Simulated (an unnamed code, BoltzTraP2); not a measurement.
# TlAgBr2 (invented, alpha-NaFeO2 type): band edges, effective masses and transport

How do electrons and holes move in TlAgBr2 (invented, alpha-NaFeO2 type)? Find the band edges, their curvature and the transport coefficients against doping.

Program: the unnamed code. Level of theory: DFT PBE, scalar-relativistic, plane waves, PAW. Results are calculated unless marked as measured.

### 1. The starting structure

It takes space group R-3m (No. 166, trigonal). The conventional cell has a = 4.646 Å, b = 4.646 Å, c = 22.759 Å, α = 90.00°, β = 90.00°, γ = 120.00°. Ag has 6 Br at 3.29 Å nearest. Tl has 6 Br at 3.29 Å nearest. Br has 3 Ag at 3.29 Å and 3 Tl at 3.29 Å nearest. Farther neighbours and most contacts between anions are not listed.

Coordinates:

```cif
data_structure
_symmetry_space_group_name_H-M 'P 1'
_symmetry_Int_Tables_number 1
_cell_length_a 8.0466
_cell_length_b 8.0466
_cell_length_c 8.0466
_cell_angle_alpha 33.557
_cell_angle_beta 33.557
_cell_angle_gamma 33.557
_cell_volume 141.80
loop_
_atom_site_label
_atom_site_type_symbol
_atom_site_fract_x
_atom_site_fract_y
_atom_site_fract_z
_atom_site_occupancy
Ag1 Ag 0.00000 0.00000 0.00000 1
Tl2 Tl 0.50000 0.50000 0.50000 1
Br3 Br 0.25000 0.25000 0.25000 1
Br4 Br 0.75000 0.75000 0.75000 1
```

### 2. A first look on a coarse mesh

A coarse mesh with broad smearing shows cheaply whether there is a gap and how far the cell is from rest. The later settings follow from it.

File input.yaml:

```yaml
crystal:
  lattice:
    - [2.322846, 1.341096, 7.586383]
    - [-2.322846, 1.341096, 7.586383]
    - [0.0, -2.682191, 7.586383]
  atoms:
    - { symbol: Ag, position: [1.0, 0.0, 0.0] }
    - { symbol: Tl, position: [0.5, 0.5, 0.5] }
    - { symbol: Br, position: [0.25, 0.25, 0.25] }
    - { symbol: Br, position: [0.75, 0.75, 0.75] }
kpoints:
  mp_grid: { grid: [6, 6, 6] }
hamiltonian:
  xc: pbe
scf:
  occupations: { method: gaussian, width: 0.1 }
output:
  forces: true
  stress: true
  eigenvalues: true
```

Launch:

```bash
$ dft run input.yaml --threads 2 --pin off --max-ram 5120MiB --backend cpu --events-out ev --progress --plain --runs-dir out
```

Numbers of over 12 decimals in the logs are rounded to 6 here.

Output:

```text
basis.fft_grid_basis auto: the FFT boxes are laid along the combinations [[1, 0, -1], [0, 1, -1], [0, 0, 1]] of the cell's own vectors, 4.646, 4.646 and 8.047 Å long. The dense box has 32×32×54 points. Along the cell's own vectors, as sized, it would have 54×54×54, 2.85 times as many. Of the 12 symmetry operations that the crystal satisfies within crystal.symmetry.tolerance (time reversal apart; of a slab, those that [...]
Engine: dft, aarch64-unknown-linux-gnu
Pseudopotentials: kind: paw
Pseudopotential: Ag, paw, valence charge 19, recommended cutoff 420 eV (normal), Ag.paw
Pseudopotential: Tl, paw, valence charge 13, recommended cutoff 420 eV (normal), Tl.paw
Pseudopotential: Br, paw, valence charge 7, recommended cutoff 420 eV (normal), Br.paw
Functional definition: PBE
  parameter kappa = 0.804
  parameter beta = 0.066725
  exchange = pbe_x(kappa = kappa, mu = beta*pi^2/3)
  correlation = pbe_c(beta = beta)
Crystal: 4 atoms, lattice volume = 141.797 Å³
Basis set: ecut = 420 eV, 2791 PW (Γ), FFT grids on a1−a3, a2−a3, a3, exchange–correlation on 64×64×108 points (8 copies of the dense FFT grid, shifted against one another)
Bands: 28, of which v1, the nominal top of the filled ones, is band 23 counted from 1 (22 counted from 0)
Symmetry: 12 space group operations
Space group: R-3m (ITA 166), of the structure as read, at distance tolerance 5.2e-5 Å
k-points: 32 of 216
Non-local potential: Ag, projectors of the file, l = 0: 3, l = 1: 2, l = 2: 2, l = 3: 1
Non-local potential: Tl, projectors of the file, l = 0: 2, l = 1: 2, l = 2: 2, l = 3: 1
Non-local potential: Br, projectors of the file, l = 0: 2, l = 1: 2, l = 2: 2
PAW form: soft (Blöchl's): semilocal exchange-correlation on the pseudo side does not see the compensation charge
PAW one-centre angular grid: Ag, 590 points (default); XC on 64 Gauss nodes
PAW one-centre angular grid: Tl, 590 points (default); XC on 64 Gauss nodes
PAW one-centre angular grid: Br, 110 points (default); XC on 64 Gauss nodes
Initial density: superposition of atomic densities (neutral atoms: chi_scale 0, normalization atom), corrected by the library's trained network
Initial wavefunctions: pseudopotential atomic-orbital guess
Functional: x = pbe(κ = 0.804, μ = 0.219515), c = pbe(β = 0.066725)
SCF iter   1: F=—  HF=-24602.954470 eV  |F-HF|=—  |Δ(HF+E_count)|=         —  Δρ=8.03e-4  dr2=3.00e-3  ethr=1.77e-3  ⟨swp⟩=6.0  Hψ=3731  notcnv=0
preconditioner: auto → Resta (q_TF=auto, 2.262 Å⁻¹)  ε∞=4.7  [insulator: Δε(μ)=1.783 eV  Ē_g=9.938 eV  σ=0.100 eV  W_gap=1.00  n_scr=28 (ndim 8)  ℏωp=19.2 eV  f_vac=0.076  D(μ)=0.00/eV (n_scr^D=0)  ε∞_Penn≈4.7]
SCF iter   2: F=—  HF=-24602.955421 eV  |F-HF|=—  |Δ(HF+E_count)|=   9.51e-4  Δρ=4.23e-4  dr2=9.07e-4  ethr=6.52e-6  ⟨swp⟩=3.7  Hψ=2342  notcnv=0
SCF iter   3: F=—  HF=-24602.955355 eV  |F-HF|=—  |Δ(HF+E_count)|=   6.56e-5  Δρ=1.62e-4  dr2=4.58e-5  ethr=1.97e-6  ⟨swp⟩=2.0  Hψ=1248  notcnv=0
automatic band count: iteration 3 solves 27 bands in place of 28: the levels show a gap, and the empty bands left out lie too high to hold charge; the band table lists the bands solved (type scf.n_extra_bands for more)
SCF iter   4: F=—  HF=-24602.955390 eV  |F-HF|=—  |Δ(HF+E_count)|=   3.45e-5  Δρ=5.45e-5  dr2=6.65e-6  ethr=9.95e-8  ⟨swp⟩=2.0  Hψ=1568  notcnv=0
SCF iter   5: F=—  HF=-24602.955394 eV  |F-HF|=—  |Δ(HF+E_count)|=   4.20e-6  Δρ=2.64e-5  dr2=1.11e-6  ethr=1.45e-8  ⟨swp⟩=2.0  Hψ=1248  notcnv=0
SCF iter   6: F=—  HF=-24602.955394 eV  |F-HF|=—  |Δ(HF+E_count)|=   3.68e-7  Δρ=7.42e-6  dr2=1.53e-7  ethr=2.42e-9  ⟨swp⟩=2.0  Hψ=1547  notcnv=0
SCF iter   7: F=-24602.955395 eV  HF=-24602.955395 eV  |F-HF|=1.56e-8  |Δ(HF+E_count)|=   2.44e-7  Δρ=1.77e-6  dr2=9.77e-9  ethr=2.17e-10  ⟨swp⟩=5.1  Hψ=3697  notcnv=0
SCF 1 converged in 7 iterations: F = -24602.955395 eV  dr2 = 9.77e-9
  greatest PAW one-centre occupation: 1.000 electrons in one spin orbital (limit 2), on the Ag atom at site 0 (counted from 0), in its partial waves of l = 0
SCF converged after 7 iterations
Free energy (F): -24602.955395 eV
Harris-Foulkes:  -24602.955395 eV  (|F-HF|=1.56e-8)
Internal energy: -24602.955395 eV  (E = F + TS)
E sigma→0 (E₀):  -24602.955395 eV
Fermi energy:    4.336017 eV
--- Per-component energies (eV) ---
  E_band       = -536.176596
  E_kinetic    = 1122.503868
  E_local      = -5350.761644  (includes V_loc(G=0)·N_el)
  E_nonlocal   = 542.521930
  E_hartree    = 2218.712540
  E_xc         = -940.264176
  E_vxc        = -577.706870  (∫ρ·V_xc dr)
  E_paw        = -18561.322493  (= ΣΔE_a)
  E_vpaw       = -710.159807  (= ΣTr[D̂ρ^β])
  E_aug_tail   = 0.000346  (compensation charges beyond the density's cutoff)
  E_ewald      = -3634.345765
  E_smearing   = -0.000000  (= −TS)
  E_closure    = 0.000000  (closes the sum)
  Σ components = -24602.955395   (vs F -24602.955395, Δ=0.00e0)
--- Forces (eV/Å), atoms counted from 1 ---
  atom   1  Ag     0.00000000     0.00000000     0.00000000
  atom   2  Tl     0.00000000     0.00000000     0.00000000
  atom   3  Br     0.00000000     0.00000002     0.75177883
  atom   4  Br     0.00000000    -0.00000002    -0.75177883
  max |Σ_I F_I| component: 0.00e0 eV/Å
--- Stress (GPa, compression-positive) ---
       -1.813960       0.000000       0.000000
        0.000000      -1.813960      -0.000000
        0.000000      -0.000000      -1.924350
  P = ⅓ Tr σ = -1.8508 GPa (-18.508 kbar)
--- Band table (eV; the first three rows and the last of 32) ---
  k-point 0: bands = [... 19 lower, 2.2278, 2.2278, 2.7458, 2.7458, 6.2803, 6.6381, 8.6486, 8.6486]
  k-point 1: bands = [... 19 lower, 2.2244, 2.3447, 2.6423, 3.0946, 5.8974, 7.2234, 8.8054, 8.8788]
  k-point 2: bands = [... 19 lower, 2.1698, 2.3186, 2.4691, 3.2754, 6.0005, 7.9929, 8.1765, 8.9809]
  k-point 31: bands = [... 19 lower, 2.3221, 2.6524, 2.6524, 3.1701, 5.2313, 8.6165, 8.9435, 8.9435]
```

Run time: 3.1 s. Hardware: 2 threads of Arm Neoverse V2, shared host; peak memory 0.43 GiB.

Numbers from this step:

```yaml
free_energy: -24602.9554 eV
pressure: -1.851 GPa
energy_per_atom: -6150.7388 eV
volume_per_atom: 35.45 Å³
vbm_k: 0.3333, 0.3333, -0.5
cbm_k: -0.5, -0.5, -0.5
gap_on_the_ground_state_mesh: 1.801 eV
direct_gap_on_the_ground_state_mesh: 2.061 eV
```

Force by atom:

| atom | x (eV/Å) | y (eV/Å) | z (eV/Å) | size |
| --- | --- | --- | --- | --- |
| Ag1 | 0.000 | 0.000 | 0.000 | 0.000 |
| Tl2 | 0.000 | 0.000 | 0.000 | 0.000 |
| Br3 | 0.000 | 0.000 | 0.752 | 0.752 |
| Br4 | 0.000 | 0.000 | -0.752 | 0.752 |

The cell starts stretched (-1.9 GPa), and the mesh shows a gap of 1.80 eV.

### 3. Rough relaxation

The start is far from rest, so a rough relaxation on the coarse mesh comes first.

input.yaml: that of step 2 with these lines changed.

```diff
@@ -20 +20,6 @@
   eigenvalues: true
+relax:
+  adjacent_minimum: "off"
+  f_tol: 0.05
+  max_steps: 80
+  cell: { stress_tol: 0.5 }
```

Output:

```text
[...]
Crystal: 4 atoms, lattice volume = 141.797 Å³
Basis set: ecut = 420 eV, 2791 PW (Γ), FFT grids on a1−a3, a2−a3, a3, exchange–correlation on 64×64×108 points (8 copies of the dense FFT grid, shifted against one another)
Bands: 28, of which v1, the nominal top of the filled ones, is band 23 counted from 1 (22 counted from 0)
Symmetry: 12 space group operations
[...]
k-points: 32 of 216
[...]
SCF iter   1: F=—  HF=-24602.954470 eV  |F-HF|=—  |Δ(HF+E_count)|=         —  Δρ=8.03e-4  dr2=3.00e-3  ethr=1.77e-3  ⟨swp⟩=6.0  Hψ=3731  notcnv=0
[...]
SCF iter   7: F=-24602.955395 eV  HF=-24602.955395 eV  |F-HF|=1.55e-8  |Δ(HF+E_count)|=   2.44e-7  Δρ=1.77e-6  dr2=9.76e-9  ethr=2.17e-10  ⟨swp⟩=8.5  Hψ=4241  notcnv=0
SCF 1 converged in 7 iterations: F = -24602.955395 eV  dr2 = 9.76e-9
[...]
relax step   1: F+E_penalty+E_count = -24602.95539455 eV  Δ(F+E_penalty+E_count) = +0.000e0 eV  max|allowed force component| = 7.518e-1 eV/Å  Δτ_max = 0.0000 Å  P = -1.851 GPa  Ω = 141.797 Å³  (7 SCF iters, dr2 threshold 1.00e-7 eV, accepted)
Crystal: 4 atoms, lattice volume = 135.091 Å³
Basis set: ecut = 420 eV, 2683 PW (Γ), FFT grids on a1−a3, a2−a3, a3, exchange–correlation on 64×64×108 points (8 copies of the dense FFT grid, shifted against one another)
[...]
iter 1 solved again at ethr=8.61e-5 eV; its pass at ethr=3.10e-3 eV (dr2=3.96e-2 eV) is discarded
[...]
SCF iter   6: F=-24603.257975 eV  HF=-24603.257975 eV  |F-HF|=7.02e-8  |Δ(HF+E_count)|=   2.08e-6  Δρ=1.61e-5  dr2=2.95e-7  ethr=8.70e-10  ⟨swp⟩=7.1  Hψ=4465  notcnv=0
SCF 2 converged in 6 iterations: F = -24603.257975 eV  dr2 = 2.95e-7
relax step   2: F+E_penalty+E_count = -24603.25797499 eV  Δ(F+E_penalty+E_count) = -3.026e-1 eV  max|allowed force component| = 3.846e-1 eV/Å  Δτ_max = 0.1950 Å  P = -1.772 GPa  Ω = 135.091 Å³  energy of the carried Pulay correction = +1.044e-3 eV  (6 SCF iters, dr2 threshold 4.00e-7 eV, accepted)
Crystal: 4 atoms, lattice volume = 122.775 Å³
Basis set: ecut = 420 eV, 2437 PW (Γ), FFT grids on a1−a3, a2−a3, a3, exchange–correlation on 64×64×108 points (8 copies of the dense FFT grid, shifted against one another)
[...]
SCF iter   7: F=-24603.388683 eV  HF=-24603.388682 eV  |F-HF|=7.33e-8  |Δ(HF+E_count)|=   1.39e-6  Δρ=4.80e-6  dr2=3.24e-8  ethr=8.70e-10  ⟨swp⟩=8.8  Hψ=4469  notcnv=0
SCF 3 converged in 7 iterations: F = -24603.388683 eV  dr2 = 3.24e-8
relax step   3: F+E_penalty+E_count = -24603.38868251 eV  Δ(F+E_penalty+E_count) = -1.307e-1 eV  max|allowed force component| = 1.932e-1 eV/Å  Δτ_max = 0.1950 Å  P = +0.120 GPa  Ω = 122.775 Å³  energy of the carried Pulay correction = +3.205e-3 eV  (7 SCF iters, dr2 threshold 4.00e-7 eV, accepted)
[...]
relax step   4: F+E_penalty+E_count = -24603.39755697 eV  Δ(F+E_penalty+E_count) = -8.874e-3 eV  max|allowed force component| = 9.942e-3 eV/Å  Δτ_max = 0.0557 Å  P = -0.249 GPa  Ω = 124.186 Å³  energy of the carried Pulay correction = +2.939e-3 eV  (5 SCF iters, dr2 threshold 4.00e-7 eV, accepted)
Basis set: ecut = 420 eV, 2437 PW (Γ), FFT grids on a1−a3, a2−a3, a3, exchange–correlation on 60×60×108 points (8 copies of the dense FFT grid, shifted against one another)
[...]
SCF iter   5: F=-24603.394669 eV  HF=-24603.394669 eV  |F-HF|=4.69e-9  |Δ(HF+E_count)|=   2.21e-8  Δρ=1.23e-6  dr2=3.47e-9  ethr=8.70e-12  ⟨swp⟩=6.4  Hψ=4025  notcnv=0
SCF 5 converged in 5 iterations: F = -24603.394669 eV  dr2 = 3.47e-9
relax step   5: F+E_penalty+E_count = -24603.39466945 eV  Δ(F+E_penalty+E_count) = +2.888e-3 eV  max|allowed force component| = 9.998e-3 eV/Å  Δτ_max = 0.0000 Å  P = -0.255 GPa  Ω = 124.186 Å³  stress off target by 3.26e-1 GPa  SCF on the basis re-selected at this cell (its energy is not comparable with the rows above)  (5 SCF iters)
basis re-selected at this cell: Δ(F+E_penalty+E_count) = +2.888e-3 eV, ΔP = -0.006 GPa vs the last step (what re-selecting the basis moved, of the pressure what is left beyond the Pulay correction that the steps carried, after the strain that the cell walked since its last selection, with what the two solves' SCF thresholds leave and, on support functions, any second-order correction that the steps lacked; it is no measure of the basis error at this ecutwfc). The dense FFT grid was sized anew with the basis: this SCF ran on 30×30×54 points, the steps before it on 32×32×54, so part of this shift can come from that change (see relax.cell in the input reference). [rest of the remark cut]
SCF converged after 5 iterations
Free energy (F): -24603.394669 eV
[...]
Internal energy: -24603.394669 eV  (E = F + TS)
E sigma→0 (E₀):  -24603.394669 eV
Fermi energy:    6.031573 eV
[...]
--- Forces (eV/Å), atoms counted from 1 ---
  atom   1  Ag     0.00000000     0.00000000    -0.00000000
  atom   2  Tl     0.00000000    -0.00000000     0.00000000
  atom   3  Br     0.00000000     0.00000000     0.00999775
  atom   4  Br     0.00000000    -0.00000000    -0.00999775
  max |Σ_I F_I| component: 1.31e-31 eV/Å
--- Stress (GPa, compression-positive) ---
       -0.325856      -0.000000      -0.000000
       -0.000000      -0.325856       0.000000
       -0.000000       0.000000      -0.112304
  P = ⅓ Tr σ = -0.2547 GPa (-2.547 kbar)
--- Band table (eV; the first three rows and the last of 32) ---
  k-point 0: bands = [... 19 lower, 3.5818, 3.5818, 4.7552, 4.7552, 8.2228, 8.7040, 10.2266, 10.2266, ... 1 higher]
  k-point 1: bands = [... 19 lower, 3.6102, 3.8930, 4.6430, 4.6622, 8.1874, 8.7976, 10.3007, 10.3222, ... 1 higher]
  k-point 2: bands = [... 19 lower, 3.4377, 3.7609, 4.5223, 4.7661, 8.0754, 8.8032, 10.0565, 10.2418, ... 1 higher]
  k-point 31: bands = [... 19 lower, 3.6492, 4.6844, 4.6844, 4.7744, 6.9680, 10.3125, 10.6402, 10.6402, ... 1 higher]
--- Relaxed structure (4 steps of the walk, 4 accepted, 1 SCFs on fresh bases) ---
  F+E_penalty+E_count = -24603.39466945 eV   max|allowed force component| = 9.998e-3 eV/Å   (the final SCF, on the basis selected at the relaxed cell)
  cell:  # Å, volume = 124.1860 Å³
    - [2.211638, 1.276890, 7.329157]
    - [-2.211638, 1.276890, 7.329157]
    - [0, -2.553779, 7.329157]
  atoms:
    - { symbol: Ag, position: [1.0, -5.551115123125783e-17, 0.0] }
    - { symbol: Tl, position: [0.500000, 0.500000, 0.500000] }
    - { symbol: Br, position: [0.264687, 0.264687, 0.264687] }
    - { symbol: Br, position: [0.735313, 0.735313, 0.735313] }
```

The job ended after 17 s (2 threads; peak memory 0.46 GiB).

Relaxation path:

| step | energy less that of the first step (eV) | largest force component (eV/Å) | pressure (GPa) | volume (Å³) |
| --- | --- | --- | --- | --- |
| 1 | 0.0000 | 0.7518 | -1.85 | 141.80 |
| 2 | -0.3026 | 0.3846 | -1.77 | 135.09 |
| 3 | -0.4333 | 0.1932 | 0.12 | 122.77 |
| 4 | -0.4422 | 0.0099 | -0.25 | 124.19 |
| 5* | -0.4393 | 0.0100 | -0.25 | 124.19 |

Relaxation steps marked * repeat the geometry before them on a plane-wave basis chosen anew for their cell, so energy and pressure can jump there.

Forces are held to the 12 operations that the run works with; a distortion that breaks them can't arise in this run.

| conventional cell, symmetrised | before | after | change |
| --- | --- | --- | --- |
| a (Å) | 4.646 | 4.423 | -4.8 % |
| b (Å) | 4.646 | 4.423 | -4.8 % |
| c (Å) | 22.759 | 21.987 | -3.4 % |
| volume (Å³/atom) | 35.45 | 31.05 | -12.4 % |

The atoms that moved most (Å, as changes of fractional coordinates times the final cell):

| atom | dx | dy | dz | length |
| --- | --- | --- | --- | --- |
| Br4 | 0.000 | 0.000 | -0.323 | 0.323 |
| Br3 | 0.000 | 0.000 | 0.323 | 0.323 |

Final coordinates:

```xyz
4
Lattice="2.2116 1.2769 7.3292 -2.2116 1.2769 7.3292 0.0000 -2.5538 7.3292" Properties=species:S:1:pos:R:3 pbc="T T T"
Ag    2.2116    1.2769    7.3292
Tl    0.0000    0.0000   10.9937
Br    0.0000    0.0000    5.8198
Br    0.0000    0.0000   16.1677
```

This step gave:

- free energy: -24603.3947 eV
- pressure: -0.2547 GPa
- energy per atom: -6150.8487 eV
- volume per atom: 31.05 Å³
- gap on the ground-state mesh: 1.882 eV
- direct gap on the ground-state mesh: 2.194 eV

The relaxation ends with a largest force component of 0.0100 eV/Å and a pressure of -0.25 GPa.

(Part 1 of 4 ends here.)

[Launcher and loader lines and one remark on files are left out of these logs.]

[Logs are printed without paths, hosts, clocks, repeated set-up lines and the standing remarks that a program may print on its own settings, such as how far it seeks lower states.]

[Hosts, paths, dates, database ids (printed as entryN), source tags and the programs' standing remarks are cut or masked in the printed files.]
